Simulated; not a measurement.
## 2H-WTe2 bilayer, 2H (AA'): gap against applied field, fitted and tested on a withheld row

System: 2H-WTe2 bilayer, 2H (AA'), 4 Te and 2 W in the cell. Cell as run: a = 3.505, b = 3.505, c = 28.516 Å, angles 90.0, 90.0, 120.0°, 6 atoms. From the study “2H-WTe2 bilayer (2H stacking) in a perpendicular field”.

Method: plane-wave DFT, PBE-D3(BJ), built-in PAW; response to a field along the normal, atoms held. The program's warnings: xc potential rough in thin density. Semilocal functionals give gaps that are too small, and excitons are not included. Spin-orbit coupling is left out, which matters for the bands of elements this heavy.

The smaller of the gaps on the path and on the k-mesh, counted as 0 under 0.03 eV.

The table, with one value held back:

| applied field (V/Å) | gap (eV) |
| --- | --- |
| -0.1 | 0.9644 |
| 0 | ? |
| 0.1 | 0.9644 |
| 0.2 | 0.9470 |
| 0.3 | 0.9207 |

Q: Fit the rows given and predict the gap at applied field = 0 V/Å.

**Law.** A field shifts band edges to first order where they sit on different layers and to second order through mixing, so the gap is fitted as a parabola in the field. In symbols, E_g = c0 + c1 F + c2 F², with gap in eV.

**Fit.** Least squares on 4 rows gives c0 = 0.969586, c1 = -0.0025773 and c2 = -0.537045.

| applied field (V/Å) | computed | fit | computed − fit |
| --- | --- | --- | --- |
| -0.1 | 0.9644 | 0.96447 | -0.00007 |
| 0.1 | 0.9644 | 0.96396 | 0.00044 |
| 0.2 | 0.9470 | 0.94759 | -0.00059 |
| 0.3 | 0.9207 | 0.92048 | 0.00022 |

The linear term is -0.00258 eV per V/Å and the quadratic one -0.537 eV per (V/Å)².

**Prediction.** At applied field = 0 V/Å the law predicts 0.96959 eV. The computed value is 0.9705 eV, 0.00091 above the prediction (0.1 % of it). The row lies between fitted rows, so this is an interpolation.

Wall times in the study that this comes from, which may hold more runs than are used here (PBE-D3(BJ), Te2W, 6 atoms, k-mesh 18×18×1, cutoff 420 eV), all on 4 threads of Intel Xeon at 2.50GHz (Skylake/Cascade Lake), shared host:

| run | runs | wall time |
| --- | --- | --- |
| SCF, bands and DOS | 1 | 55 s |
| SCF and bands | 4 | 55 to 62 s each |

[Hosts, paths, dates, database ids (printed as entryN), source tags and the programs' standing remarks are cut or masked in the printed files.]

[Maps of the electrostatic potential energy from the program leave out the sawtooth potential of an applied field or a dipole correction, so their vacuum need not be flat; planar profiles and work functions include it.]
